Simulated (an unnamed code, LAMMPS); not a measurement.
# What went wrong? aqueous Cd2+ and Cl-, 2.5 mol of salt per kg of water at 300 K (141 atoms)

Program: the unnamed code. The cell: 45 O, 90 H, 2 Cd and 4 Cl.

input.yaml

```yaml
crystal:
  lattice:
    - [11.23103, 0.0, 0.0]
    - [0.0, 11.23103, 0.0]
    - [0.0, 0.0, 11.23103]
  atoms:
    - { symbol: O, position: [0.58325, 0.45432, 0.89967] }
    - { symbol: H, position: [0.59065, 0.52346, 0.84406] }
    - { symbol: H, position: [0.50814, 0.46208, 0.94685] }
    - { symbol: O, position: [0.74466, 0.88118, 0.50448] }
    - { symbol: H, position: [0.83036, 0.9053, 0.50352] }
    - { symbol: H, position: [0.73648, 0.79932, 0.47041] }
    - { symbol: O, position: [0.86655, 0.41554, 0.32814] }
    - { symbol: H, position: [0.88685, 0.33302, 0.35474] }
    - { symbol: H, position: [0.77854, 0.42212, 0.31638] }
    - { symbol: O, position: [0.02995, 0.53371, 0.50426] }
    - { symbol: H, position: [0.96775, 0.58586, 0.54088] }
    - { symbol: H, position: [0.09662, 0.52195, 0.56209] }
    - { symbol: O, position: [0.27539, 0.82417, 0.18] }
    - { symbol: H, position: [0.26517, 0.74474, 0.21891] }
    - { symbol: H, position: [0.26102, 0.8164, 0.09247] }
    - { symbol: O, position: [0.54581, 0.0411, 0.54264] }
    - { symbol: H, position: [0.61407, 0.98671, 0.525] }
    - { symbol: H, position: [0.51822, 0.02794, 0.62627] }
    [... 117 atom lines left out ...]
    - { symbol: Cd, position: [0.03425, 0.50665, 0.31799] }
    - { symbol: Cd, position: [0.33091, 0.99586, 0.21856] }
    - { symbol: Cl, position: [0.24705, 0.57193, 0.299] }
    - { symbol: Cl, position: [0.10885, 0.60698, 0.90846] }
    - { symbol: Cl, position: [0.53226, 0.75669, 0.92131] }
    - { symbol: Cl, position: [0.11815, 0.05326, 0.26241] }
kpoints:
  mp_grid: { grid: [1, 1, 1] }
hamiltonian:
  xc: pbe
  dispersion: d3bj
scf:
  occupations: { method: fermi_dirac, width: 0.025 }
  convergence: { dr2_threshold: -1.0e-06 }
  max_iter: 100
output:
  forces: true
```

The run is started by

```bash
$ dft run input.yaml --threads 8 --pin off --max-ram 15872MiB --backend cpu --events-out ev --progress --plain --runs-dir out
```

The program printed:

```text
Error: invalid value for `scf.convergence.dr2_threshold`: must be finite and > 0; got -0.000001 eV
```

The job ended after 0.03 s (8 threads of Intel Xeon Platinum 8375C at 2.90GHz (Ice Lake), shared host; peak memory 0.042 GiB).

Q: Name the fault and the fix.

A threshold that can't be met: scf.convergence.dr2_threshold = -1e-06.

The fix is to take out scf.convergence.dr2_threshold.

The program refused it before any cycle.

[Logs are printed without paths, hosts, clocks, repeated set-up lines and the standing remarks that a program may print on its own settings, such as how far it seeks lower states.]

[Hosts, paths, dates, database ids (printed as entryN), source tags and the programs' standing remarks are cut or masked in the printed files.]
